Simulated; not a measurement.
# SnBr2 (model cell, started as fluorite), mode at q = (0, -0.5, -0.5) of 39.3i cm⁻¹, pattern of space group no. 63: energy from the parent against largest atomic shift, fitted and tested on a withheld row

System: SnBr2 (model cell, started as fluorite), mode at q = (0, -0.5, -0.5) of 39.3i cm⁻¹, pattern of space group no. 63, 2 Sn and 4 Br in the cell. Cell as run: a = 5.183, b = 5.183, c = 7.329 Å, angles 90.0, 90.0, 90.0°, 6 atoms. From the study “SnBr2 (model cell, started as fluorite): a soft mode frozen in”.

Method: DFT PBE, scalar-relativistic, plane waves, PAW; PAW set soft_1. Settings shared by all rows: cutoff 420 eV. Each path keeps the symmetry of its pattern, so a lower phase may lie along a pattern not tried. Spin-orbit coupling is left out, which can matter for the heavy elements here. The starting cell was built on a prototype and not taken from a measurement, so the phase need not exist.

Computed values, one withheld:

| largest atomic shift (Å) | energy from the parent (meV/atom) |
| --- | --- |
| 0 | 0.00 |
| 0.04 | -0.18 |
| 0.08 | -0.71 |
| 0.14 | -2.03 |
| 0.22 | ? |
| 0.32 | -5.78 |
| 0.45 | -0.85 |
| 0.6 | 24.69 |

Fit the rows given and predict the energy from the parent at largest atomic shift = 0.22 Å.

**Law.** Measured from the parent, where it is zero, the energy is expanded in even powers of the amplitude, as for a mode whose two signs are alike. In symbols, E = c2 u² + c4 u⁴ + c6 u⁶, with energy from the parent in meV/atom.

**Fit.** Least squares on 6 rows gives c2 = -114.798, c4 = 593.524 and c6 = -233.701.

| largest atomic shift (Å) | computed | fit | computed − fit |
| --- | --- | --- | --- |
| 0.04 | -0.18 | -0.182 | 0.002 |
| 0.08 | -0.71 | -0.710 | 0.000 |
| 0.14 | -2.03 | -2.024 | -0.006 |
| 0.32 | -5.78 | -5.783 | 0.003 |
| 0.45 | -0.85 | -0.849 | -0.001 |
| 0.6 | 24.69 | 24.690 | 0.000 |

The quadratic term is negative, so the parent is unstable along this mode; the fit's minimum lies at u = 0.321 Å, 5.78 meV/atom down.

**Prediction.** At largest atomic shift = 0.22 Å the law predicts -4.192 meV/atom. The computed value is -4.20 meV/atom, 0.008 below the prediction. The row lies between fitted rows, so this is an interpolation. The miss is 2.6 times the rms residual of the fit, 0.003.

Measured cost of this study's runs, whether or not they are used above (PBE, SnBr2, cutoff 420 eV), all on 4 threads of Arm Neoverse V1, shared host:

| run | atoms | k-mesh | q-mesh | runs | wall time |
| --- | --- | --- | --- | --- | --- |
| SCF | 3 | 4×4×4 | – | 1 | 0.44 s |
| cell relaxation | 3 | 6×6×6 | – | 1 | 1.9 s |
| cell relaxation | 3 | 8×8×8 | – | 1 | 2.7 s |
| DFPT phonons and Raman tensors | 3 | 8×8×8 | – | 1 | 2.3 min |
| DFPT phonons | 3 | 8×8×8 | 4×4×4 | 1 | 3.4 min |
| SCF | 6 | 6×6×4 | – | 15 | 3.4 to 5.5 s each |
| cell relaxation | 6 | 6×6×4 | – | 1 | 1.9 min |
| cell relaxation | 6 | 6×4×4 | – | 1 | 43 s |
| DFPT phonons and Raman tensors | 6 | 6×4×4 | – | 1 | 7.7 min |

[Hosts, paths, dates, database ids (printed as entryN), source tags and the programs' standing remarks are cut or masked in the printed files.]
